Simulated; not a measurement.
**The gap of Al5GaP6 (zincblende [001] superlattice): a ladder of methods and an error budget**

Aim: a best estimate of the quasiparticle gap of Al5GaP6 (zincblende [001] superlattice), with each correction and its cost laid out.

Program: an electronic-structure code. Level of theory: density functionals, hybrids, G0W0, plane waves, PAW. Results are calculated unless marked as measured.

## (1) The structure

The cell holds 12 atoms: 1 Ga, 6 P and 5 Al. Cell: a = 3.854 Å, b = 3.854 Å, c = 16.353 Å, α = 90.0°, β = 90.0°, γ = 90.0°. It derives from GaP. Regions: GaP, 2 atoms (1 Ga and 1 P); AlP, 10 atoms (5 Al and 5 P). The structure's axis is c.

The start is a generated structure, not a measured one.

## (2) Relaxing the structure

A relaxation at this level of theory: leftover forces would pass straight into the levels.

This step: DFT, PBEsol, plane waves, PAW; PAW set soft_1.

Input file input.yaml:

```yaml
crystal:
  lattice:
    - [3.8542622876, 0.0, 0.0]
    - [0.0, 3.8542622876, 0.0]
    - [0.0, 0.0, 16.3532500344]
  atoms:
    - { symbol: Ga, position: [0.0, 0.0, 0.0416679406] }
    - { symbol: P, position: [0.5, 0.0, 0.1249885344] }
    - { symbol: Al, position: [0.5, 0.5, 0.2083091282] }
    - { symbol: P, position: [0.0, 0.5, 0.2916450094] }
    - { symbol: Al, position: [0.0, 0.0, 0.3749808906] }
    - { symbol: P, position: [0.5, 0.0, 0.4583167719] }
    - { symbol: Al, position: [0.5, 0.5, 0.5416526531] }
    - { symbol: P, position: [0.0, 0.5, 0.6249885344] }
    - { symbol: Al, position: [0.0, 0.0, 0.7083244156] }
    - { symbol: P, position: [0.5, 0.0, 0.7916602969] }
    - { symbol: Al, position: [0.5, 0.5, 0.8749961781] }
    - { symbol: P, position: [0.0, 0.5, 0.9583320594] }
kpoints:
  mp_grid: { grid: [6, 6, 2] }
hamiltonian:
  xc: pbesol
  pseudopotentials: { kind: paw, paw: { folder: soft_1 }, xc_functional: pbe }
scf:
  occupations: { method: fermi_dirac, width: 0.02 }
relax:
  f_tol: 0.015
  max_steps: 100
  cell: {}
output:
  write_density: true
  write_potential: true
  elf: true
  volumetric_format: npy
```

The run is started by

```bash
dft run input.yaml --threads 3 --pin off --max-ram 92160MiB --backend cuda --events-out ev --progress --plain --runs-dir out --devices 1 --max-vram 13GiB
```

Numbers of over 12 decimals in the logs are rounded to 6 here.

What it wrote:

```text
Warning: at least one further symmetry operation maps every atom of the structure, as the run holds it, onto an atom to within 2.55e-5 (fractional), and is not used: no operation is sought that the atoms, as the run holds them, miss by more than 2.00e-5, twice crystal.symmetry.tolerance (1.0e-5). The run uses 4 unitary operations. The run imposes no operation that its atoms and lattice do not hold. Figures that only  [...]
GPUs: using 1 of 1 available (devices: 1).
Engine: dft, x86_64-unknown-linux-gnu
Pseudopotentials: kind: paw
Pseudopotential: Ga, paw, valence charge 13, recommended cutoff 420 eV (normal), soft_1/Ga.paw
Pseudopotential: P, paw, valence charge 5, recommended cutoff 420 eV (normal), soft_1/P.paw
Pseudopotential: Al, paw, valence charge 3, recommended cutoff 420 eV (normal), soft_1/Al.paw
Functional definition: PBEsol
  exchange = pbesol_x
  correlation = pbesol_c
device memory: the entry about to start is reckoned to put 3.0 GiB on a device that reports 48.4 GiB free (of which the cap on the GPU budget leaves the run 13.0 GiB)
GPU FFT provider: cuFFT
GPU libraries: cuBLAS 13.8.2, cuFFT 12.4.0, cuSOLVER 12.3.4
Crystal: 12 atoms, lattice volume = 242.933 Å³
Basis set: ecut = 420 eV, 4743 PW (Γ), exchange–correlation on 54×54×240 points (8 copies of the dense FFT grid, shifted against one another)
Bands: 41, of which v1, the nominal top of the filled ones, is band 29 counted from 1 (28 counted from 0)
Symmetry: 4 space group operations
Space group: Pmm2 (ITA 25), of the structure as read, at distance tolerance 6.2e-5 Å
k-points: 32 of 72
Non-local potential: Ga, projectors of the file, l = 0: 2, l = 1: 2, l = 2: 3, l = 3: 1
Non-local potential: P, projectors of the file, l = 0: 2, l = 1: 2, l = 2: 1
Non-local potential: Al, projectors of the file, l = 0: 2, l = 1: 2, l = 2: 1
PAW form: soft (Blöchl's): semilocal exchange-correlation on the pseudo side does not see the compensation charge
PAW frozen core: Ga, regenerated for the run's functional, and the local potential with it (the file was generated under x = pbe(κ = 0.804, μ = 0.219515), c = pbe(β = 0.066725))
PAW frozen core: P, regenerated for the run's functional, and the local potential with it (the file was generated under x = pbe(κ = 0.804, μ = 0.219515), c = pbe(β = 0.066725))
PAW frozen core: Al, regenerated for the run's functional, and the local potential with it (the file was generated under x = pbe(κ = 0.804, μ = 0.219515), c = pbe(β = 0.066725))
PAW one-centre angular grid: Ga, 590 points (default); XC on 64 Gauss nodes
PAW one-centre angular grid: P, 110 points (default); XC on 64 Gauss nodes
PAW one-centre angular grid: Al, 110 points (default); XC on 64 Gauss nodes
[...]
Internal energy: -10812.707811 eV  (E = F + TS)
E sigma→0 (E₀):  -10812.707811 eV
Fermi energy:    6.000497 eV
--- Per-component energies (eV) ---
  E_band       = -54.558823
  E_kinetic    = 639.445764
  E_local      = -3484.453419  (includes V_loc(G=0)·N_el)
  E_nonlocal   = 154.885541
  E_hartree    = 1838.678332
  E_xc         = -683.399498
  E_vxc        = -569.862669  (∫ρ·V_xc dr)
  E_paw        = -7496.256978  (= ΣΔE_a)
  E_vpaw       = -471.930592  (= ΣTr[D̂ρ^β])
  E_aug_tail   = -0.000225  (compensation charges beyond the density's cutoff)
  E_ewald      = -1782.842579
  E_core_change = 1.235251  (= ΣΔE_core)
  E_smearing   = -0.000000  (= −TS)
  E_closure    = -0.000000  (closes the sum)
  Σ components = -10812.707811   (vs F -10812.707811, Δ=0.00e0)
--- Forces (eV/Å), atoms counted from 1 ---
  atom   1  Ga     0.00000000     0.00000000     0.00001389
  atom   2  P      0.00000000     0.00000000     0.00004931
  atom   3  Al     0.00000000     0.00000000    -0.00153028
  atom   4  P      0.00000000     0.00000000     0.00016738
  atom   5  Al     0.00000000     0.00000000     0.00025004
  atom   6  P      0.00000000     0.00000000     0.00007286
  atom   7  Al     0.00000000     0.00000000    -0.00000144
  atom   8  P      0.00000000     0.00000000    -0.00007857
  atom   9  Al     0.00000000     0.00000000    -0.00024994
  atom  10  P      0.00000000     0.00000000    -0.00016098
  atom  11  Al     0.00000000     0.00000000     0.00150853
  atom  12  P      0.00000000     0.00000000    -0.00004120
  max |Σ_I F_I| component: 3.86e-7 eV/Å
--- Stress (GPa, compression-positive) ---
        0.001403       0.000000       0.000000
        0.000000       0.001363       0.000000
        0.000000       0.000000      -0.006865
  P = ⅓ Tr σ = -0.0014 GPa (-0.014 kbar)
--- Band table (eV; the first three rows and the last of 32) ---
  k-point 0: bands = [... 25 lower, 4.5263, 5.2733, 5.2814, 5.2814, 6.7193, 7.1649, 7.3990, 7.5037, ... 8 higher]
  k-point 1: bands = [... 25 lower, 4.9469, 4.9469, 5.1022, 5.1022, 6.7881, 6.9719, 7.5343, 7.7342, ... 8 higher]
  k-point 2: bands = [... 25 lower, 4.6498, 4.6816, 4.8002, 5.2183, 7.2182, 7.7676, 7.9061, 8.5135, ... 8 higher]
  k-point 31: bands = [... 25 lower, 2.8210, 2.8210, 2.8637, 2.8637, 7.1636, 7.1636, 7.3548, 7.3548, ... 8 higher]
--- Relaxed structure (3 steps of the walk, 3 accepted, 1 SCFs on fresh bases) ---
  F+E_penalty+E_count = -10812.70781139 eV   max|allowed force component| = 1.530e-3 eV/Å   (the final SCF, on the basis selected at the relaxed cell)
  cell:  # Å, volume = 244.9292 Å³
    - [3.867289, 0.0, 0.0]
    - [0.0, 3.867290, 0.0]
    - [0.0, 0.0, 16.376728]
  atoms:
    - { symbol: Ga, position: [0.0, 0.0, 0.041655] }
    - { symbol: P, position: [0.500000, 0.0, 0.124613] }
    - { symbol: Al, position: [0.500000, 0.5, 0.207769] }
    - { symbol: P, position: [0.0, 0.5, 0.291191] }
    - { symbol: Al, position: [0.0, 0.0, 0.374677] }
    - { symbol: P, position: [0.500000, 0.0, 0.458170] }
    - { symbol: Al, position: [0.500000, 0.5, 0.541655] }
    - { symbol: P, position: [0.0, 0.5, 0.625141] }
    - { symbol: Al, position: [0.0, 0.0, 0.708633] }
    - { symbol: P, position: [0.500000, 0.0, 0.792119] }
    - { symbol: Al, position: [0.500000, 0.5, 0.875542] }
    - { symbol: P, position: [0.0, 0.5, 0.958697] }
[key lines of the parts left out:]
SCF converged after 6 iterations
Free energy (F): -10812.707811 eV
```

Elapsed: 20 s, on 1 × NVIDIA H100 80GB HBM3 (shared by 6 runs) with 3 threads of AMD EPYC 7R13 (Zen 3), shared host; peak memory 0.99 GiB.

Relaxation path:

| step | energy less that of the first step (eV) | largest force component (eV/Å) | pressure (GPa) | volume (Å³) |
| --- | --- | --- | --- | --- |
| 1 | 0.0000 | 0.0419 | 0.72 | 242.93 |
| 2 | -0.0049 | 0.0032 | 0.15 | 244.49 |
| 3 | -0.0051 | 0.0015 | 0.00 | 244.93 |
| 4* | -0.0053 | 0.0015 | 0.00 | 244.93 |

Relaxation steps marked * repeat the geometry before them on a plane-wave basis chosen anew for their cell, so energy and pressure can jump there.

The run keeps the 4 symmetry operations that it works with, so distortions that break them were not tested.

| cell as run | before | after | change |
| --- | --- | --- | --- |
| a (Å) | 3.854 | 3.867 | +0.3 % |
| b (Å) | 3.854 | 3.867 | +0.3 % |
| c (Å) | 16.353 | 16.377 | +0.1 % |
| volume (Å³/atom) | 20.24 | 20.41 | +0.8 % |

The relaxed structure:

```cif
data_structure
_symmetry_space_group_name_H-M 'P 1'
_symmetry_Int_Tables_number 1
_cell_length_a 3.8673
_cell_length_b 3.8673
_cell_length_c 16.3767
_cell_angle_alpha 90.000
_cell_angle_beta 90.000
_cell_angle_gamma 90.000
_cell_volume 244.93
loop_
_atom_site_label
_atom_site_type_symbol
_atom_site_fract_x
_atom_site_fract_y
_atom_site_fract_z
_atom_site_occupancy
Ga1 Ga 0.00000 0.00000 0.04166 1
P2 P 0.50000 0.00000 0.12461 1
Al3 Al 0.50000 0.50000 0.20777 1
P4 P 0.00000 0.50000 0.29119 1
Al5 Al 0.00000 0.00000 0.37468 1
P6 P 0.50000 0.00000 0.45817 1
Al7 Al 0.50000 0.50000 0.54166 1
P8 P 0.00000 0.50000 0.62514 1
Al9 Al 0.00000 0.00000 0.70863 1
P10 P 0.50000 0.00000 0.79212 1
Al11 Al 0.50000 0.50000 0.87554 1
P12 P 0.00000 0.50000 0.95870 1
```

## (3) PBEsol bands

Levels along a band path, at the cheap level, show where the edges lie and whether the meshes to come will hold them.

Input file input.yaml:

```yaml
crystal:
  lattice:
    - [3.8672889791, 0.0, 0.0]
    - [0.0, 3.8672899661, 0.0]
    - [0.0, 0.0, 16.3767280528]
  atoms:
    - { symbol: Ga, position: [0.0, 0.0, 0.0416550685] }
    - { symbol: P, position: [0.5, 0.0, 0.1246130322] }
    - { symbol: Al, position: [0.5, 0.5, 0.2077686445] }
    - { symbol: P, position: [0.0, 0.5, 0.2911913657] }
    - { symbol: Al, position: [0.0, 0.0, 0.3746771601] }
    - { symbol: P, position: [0.5, 0.0, 0.4581695879] }
    - { symbol: Al, position: [0.5, 0.5, 0.5416552581] }
    - { symbol: P, position: [0.0, 0.5, 0.625140945] }
    - { symbol: Al, position: [0.0, 0.0, 0.7086332974] }
    - { symbol: P, position: [0.5, 0.0, 0.7921190577] }
    - { symbol: Al, position: [0.5, 0.5, 0.875541765] }
    - { symbol: P, position: [0.0, 0.5, 0.9586972305] }
kpoints:
  mp_grid: { grid: [6, 6, 2] }
  band_path:
    path:
      - [[0.0, 0.0, 0.0], [0.0, 0.5, 0.0], [0.5, 0.5, 0.0], [0.0, 0.0, 0.0], [0.0, 0.0, 0.5], [0.0, 0.5, 0.5], [0.5, 0.5, 0.5], [0.0, 0.0, 0.5]]
      - [[0.0, 0.5, 0.0], [0.0, 0.5, 0.5]]
      - [[0.5, 0.5, 0.0], [0.5, 0.5, 0.5]]
    npoints: 10
hamiltonian:
  xc: pbesol
  pseudopotentials: { kind: paw, paw: { folder: soft_1 }, xc_functional: pbe }
scf:
  occupations: { method: fermi_dirac, width: 0.02 }
  n_extra_bands: 8
output:
  eigenvalues: true
  forces: true
  stress: true
  write_density: true
  write_potential: true
  elf: true
  volumetric_format: npy
```

What it wrote:

```text
Warning: the atoms were moved onto the symmetric positions of the space group found under crystal.symmetry.tolerance 1.0e-5 (fractional; no operation is sought that the atoms, as they stand in a round, miss by more than twice it, and no atom is moved by as much as it), and the run uses the moved positions. Before a round's move an operation carried an atom to 4.34e-6 Å from where it should land, the largest such dist [...]
[...]
GPUs: using 1 of 1 available (devices: 1).
[...]
GPU FFT provider: cuFFT
GPU libraries: cuBLAS 13.8.2, cuFFT 12.4.0, cuSOLVER 12.3.4
Crystal: 12 atoms, lattice volume = 244.929 Å³
Basis set: ecut = 420 eV, 4831 PW (Γ), exchange–correlation on 54×54×240 points (8 copies of the dense FFT grid, shifted against one another)
Bands: 37, of which v1, the nominal top of the filled ones, is band 29 counted from 1 (28 counted from 0)
Symmetry: 8 space group operations
[...]
k-points: 20 of 72
[...]
GPU buffer pool allocated for 87480 grid points (all kernels)
[...]
SCF iter   1: F=—  HF=-10814.429788 eV  |F-HF|=—  |Δ(HF+E_count)|=         —  Δρ=4.47e-2  dr2=5.49e0  ethr=3.10e-3  ⟨swp⟩=10.0  Hψ=4206  notcnv=0
[...]
SCF iter   9: F=-10812.707811 eV  HF=-10812.707811 eV  |F-HF|=2.53e-10  |Δ(HF+E_count)|=   2.81e-8  Δρ=2.02e-6  dr2=1.41e-8  ethr=1.72e-10  ⟨swp⟩=21.6  Hψ=7302  notcnv=0
SCF 1 converged in 9 iterations: F = -10812.707811 eV  dr2 = 1.41e-8
[...]
NSCF: frozen V_eff on 93 k-points
SCF converged after 9 iterations
Free energy (F): -10812.707811 eV
[...]
Internal energy: -10812.707811 eV  (E = F + TS)
E sigma→0 (E₀):  -10812.707811 eV
Fermi energy:    6.000487 eV
[...]
--- Forces (eV/Å), atoms counted from 1 ---
  atom   1  Ga     0.00000000     0.00000000     0.00000000
  atom   2  P      0.00000000     0.00000000     0.00003015
  atom   3  Al     0.00000000     0.00000000    -0.00150765
  atom   4  P      0.00000000     0.00000000     0.00016421
  atom   5  Al    -0.00000000     0.00000000     0.00025038
  atom   6  P     -0.00000000     0.00000000     0.00007186
  atom   7  Al     0.00000000     0.00000000     0.00000000
  atom   8  P      0.00000000     0.00000000    -0.00007186
  atom   9  Al    -0.00000000     0.00000000    -0.00025038
  atom  10  P     -0.00000000     0.00000000    -0.00016421
  atom  11  Al     0.00000000     0.00000000     0.00150765
  atom  12  P      0.00000000     0.00000000    -0.00003015
  max |Σ_I F_I| component: 2.02e-28 eV/Å
--- Stress (GPa, compression-positive) ---
        0.001407       0.000000      -0.000000
        0.000000       0.001407       0.000000
       -0.000000       0.000000      -0.006838
  P = ⅓ Tr σ = -0.0013 GPa (-0.013 kbar)
--- Band table (eV; the first three rows and the last of 20) ---
  k-point 0: bands = [... 25 lower, 4.5263, 5.2733, 5.2814, 5.2814, 6.7193, 7.1649, 7.3990, 7.5037, ... 4 higher]
  k-point 1: bands = [... 25 lower, 4.9469, 4.9469, 5.1022, 5.1022, 6.7881, 6.9719, 7.5342, 7.7342, ... 4 higher]
  k-point 2: bands = [... 25 lower, 4.6498, 4.6816, 4.8002, 5.2183, 7.2182, 7.7676, 7.9060, 8.5135, ... 4 higher]
  k-point 19: bands = [... 25 lower, 2.8210, 2.8210, 2.8637, 2.8637, 7.1636, 7.1636, 7.3548, 7.3548, ... 4 higher]
```

Elapsed: 12 s, on 1 × NVIDIA H100 80GB HBM3 (shared by 6 runs) with 3 threads; peak memory 1 GiB; 13 s of CPU time.

Numbers from this step:

```
pressure             : -0.001341 GPa
filled bands         : 29
gap                  : 1.438 eV
valence top at       : Γ
conduction bottom at : Γ
least direct gap     : 1.438 eV
```

The gap is direct, at Γ.

The electronic bands at the labelled points (eV, zero at the top of the highest nominally filled band):

| point | band 26 | band 27 | band 28 | band 29 | band 30 | band 31 | band 32 | band 33 |
| --- | --- | --- | --- | --- | --- | --- | --- | --- |
| Γ | -0.76 | -0.01 | 0.00 | 0.00 | 1.44 | 1.88 | 2.12 | 2.22 |
| halfway | -0.66 | -0.58 | -0.54 | -0.17 | 2.24 | 2.68 | 2.87 | 3.02 |
| X | -0.88 | -0.88 | -0.85 | -0.82 | 2.56 | 3.07 | 3.07 | 3.17 |
| halfway | -1.58 | -1.58 | -1.57 | -1.56 | 2.69 | 2.82 | 2.83 | 2.93 |
| M | -2.22 | -2.21 | -2.21 | -2.20 | 1.44 | 1.44 | 2.07 | 2.40 |
| halfway | -1.37 | -1.36 | -0.86 | -0.86 | 2.63 | 3.38 | 3.56 | 3.87 |
| Γ | -0.76 | -0.01 | 0.00 | 0.00 | 1.44 | 1.88 | 2.12 | 2.22 |
| halfway | -0.52 | -0.19 | -0.06 | -0.06 | 1.46 | 1.78 | 2.17 | 2.37 |
| Z | -0.33 | -0.33 | -0.18 | -0.18 | 1.51 | 1.69 | 2.25 | 2.45 |
| halfway | -0.66 | -0.62 | -0.38 | -0.27 | 2.37 | 2.43 | 2.96 | 3.33 |
| R | -0.84 | -0.84 | -0.81 | -0.81 | 2.27 | 2.68 | 3.41 | 3.56 |
| halfway | -1.78 | -1.77 | -1.58 | -1.58 | 2.40 | 2.61 | 2.63 | 2.65 |
| A | -2.46 | -2.46 | -2.42 | -2.42 | 1.88 | 1.88 | 2.07 | 2.07 |
| halfway | -1.17 | -1.14 | -0.92 | -0.89 | 3.06 | 3.17 | 3.50 | 3.63 |
| Z | -0.33 | -0.33 | -0.18 | -0.18 | 1.51 | 1.69 | 2.25 | 2.45 |
| jump to X | -0.88 | -0.88 | -0.85 | -0.82 | 2.56 | 3.07 | 3.07 | 3.17 |
| halfway | -0.89 | -0.89 | -0.85 | -0.81 | 2.39 | 2.81 | 3.26 | 3.43 |
| R | -0.84 | -0.84 | -0.81 | -0.81 | 2.27 | 2.68 | 3.41 | 3.56 |
| jump to M | -2.22 | -2.21 | -2.21 | -2.20 | 1.44 | 1.44 | 2.07 | 2.40 |
| halfway | -2.31 | -2.28 | -2.28 | -2.28 | 1.58 | 1.58 | 2.21 | 2.53 |
| A | -2.46 | -2.46 | -2.42 | -2.42 | 1.88 | 1.88 | 2.07 | 2.07 |

Electrostatic potential energy in the ca plane at fractional y = 0.000, with atoms of Ga and P and Al within 0.2 Å of it. With pseudopotentials it is smooth inside the atoms' cores, unlike the true potential.

Ten even steps from '0' (-43 eV) to '9' (10 eV), each cell a mean:
```
89997999999998679868999999998679768999999997
78878899999999866678999999999766678999999998
88887668999999988887678999999888876689999999
99973015899999999862027999999999841038999999
99950002899999999840005899999999720006999999
99961003899999999840005899999999730017999999
99885347999999998874358999999998863368999999
87778889999999876778889999999876788899999999
79987999999999767668999999998667668999999998
99997999999998679967999999998689868999999997
```
Columns run along c (16.4 Å; values clipped at the 3rd and 97th percentile), rows up along a (3.9 Å). Atoms in or near the plane, at fractional coordinates: Ga at (0.04, 0.00), P at (0.12, 0.50), Al at (0.37, 0.00), P at (0.46, 0.50), Al at (0.71, 0.00), P at (0.79, 0.50).

ELF in the ca plane at fractional y = 0.000, with atoms of Ga and P and Al within 0.2 Å of it. It is the smooth field of the valence electrons, not physical close to the nuclei.

Ten even steps from '0' (0.01) to '9' (0.93), each cell a mean:
```
10012320000013200146420000023200155310000122
22235753100012212799853100012213899752100012
22479876520000126999876410001137999876310001
13798437741000026897357631000137996367620000
03783006862000025871018751000036860048731000
13785117752000026884038741000037872058630000
13689767631000126999777520000137998777410000
22358875310001225999875200001226999864200012
21023542000012200378641000012201587531000022
10012210000013203114210000023103024200000122
```
Columns run along c (16.4 Å), rows up along a (3.9 Å). Atoms in or near the plane, at fractional coordinates: Ga at (0.04, 0.00), P at (0.12, 0.50), Al at (0.37, 0.00), P at (0.46, 0.50), Al at (0.71, 0.00), P at (0.79, 0.50).

## (4) PBEsol+SOC

Spin-orbit coupling can split or shift the edges; a non-collinear run measures by how much.

This step: DFT, PBEsol with spin-orbit coupling, plane waves, PAW; PAW set soft_1.

input.yaml, the sections that differ from step 3:

```yaml
kpoints:
  mp_grid: { grid: [6, 6, 2] }
  band_path:
    path:
      - [0.0, 0.0, 0.0]
      - [0.0, 0.5, 0.0]
      - [0.5, 0.5, 0.0]
      - [0.0, 0.0, 0.5]
      - [0.0, 0.5, 0.5]
      - [0.5, 0.5, 0.5]
    npoints: 1
hamiltonian:
  xc: pbesol
  pseudopotentials: { kind: paw_fr, paw: { folder: soft_1 }, xc_functional: pbe }
scf:
  occupations: { method: fixed }
  n_extra_bands: 16
magnetization:
  noncollinear: true
  spin_orbit: true
# crystal, output: as in step 3
```

What it wrote:

```text
[...]
GPUs: using 1 of 1 available (devices: 1).
[...]
non-collinear run that drives no moment, with spin-orbit: no starting moment large enough to seed its density (crystal.atoms[].spin), no starting occupations that ask for one, no magnetisation constraint and no magnetic field, so the semilocal B_xc is pinned to zero
[...]
k-point 0: bands = [... 54 lower, 5.2979, 5.2979, 5.3029, 5.3029, 6.7192, 6.7192, 7.1650, 7.1650, ... 12 higher]
  k-point 1: bands = [... 54 lower, 5.0841, 5.0841, 5.1223, 5.1223, 6.7879, 6.7879, 6.9719, 6.9719, ... 12 higher]
  k-point 2: bands = [... 54 lower, 4.7983, 4.8016, 5.2189, 5.2196, 7.2172, 7.2191, 7.7672, 7.7678, ... 12 higher]
  k-point 19: bands = [... 54 lower, 2.8626, 2.8626, 2.8664, 2.8664, 7.1613, 7.1613, 7.1653, 7.1653, ... 12 higher]
[key lines of the parts left out:]
SCF converged after 9 iterations
Magnetization: |M| = 0.0000 μB,  M = (+0.0000, +0.0000, +0.0000) μB
Free energy (F): -10812.810495 eV
Fermi energy:    5.302877 eV
P = ⅓ Tr σ = -0.0047 GPa (-0.047 kbar)
```

Elapsed: 12 s, on 1 × NVIDIA H100 80GB HBM3 (shared by 6 runs) with 3 threads; peak memory 1.3 GiB; 9.1 s of CPU time.

Numbers from this step:

```
pressure             : -0.004652 GPa
gap                  : 1.416 eV
valence top at       : Γ
conduction bottom at : Γ
least direct gap     : 1.416 eV
```

The gap stands −0.02 eV against PBEsol.

(Part 1 of 2 ends here.)

[Paths, hosts, dates, memory and timing lines, banners, echoed tables and standing remarks are left out of the program output.]

[Logs are printed without paths, hosts, clocks, repeated set-up lines and the standing remarks that a program may print on its own settings, such as how far it seeks lower states.]

[Runs of the session that timed out or met a known fault of the program may be left out.]

[Cells called generated may have been cut or substituted from an entry of the Crystallography Open Database or the Materials Project.]

[Hosts, paths, dates, database ids (printed as entryN), source tags and the programs' standing remarks are cut or masked in the printed files.]
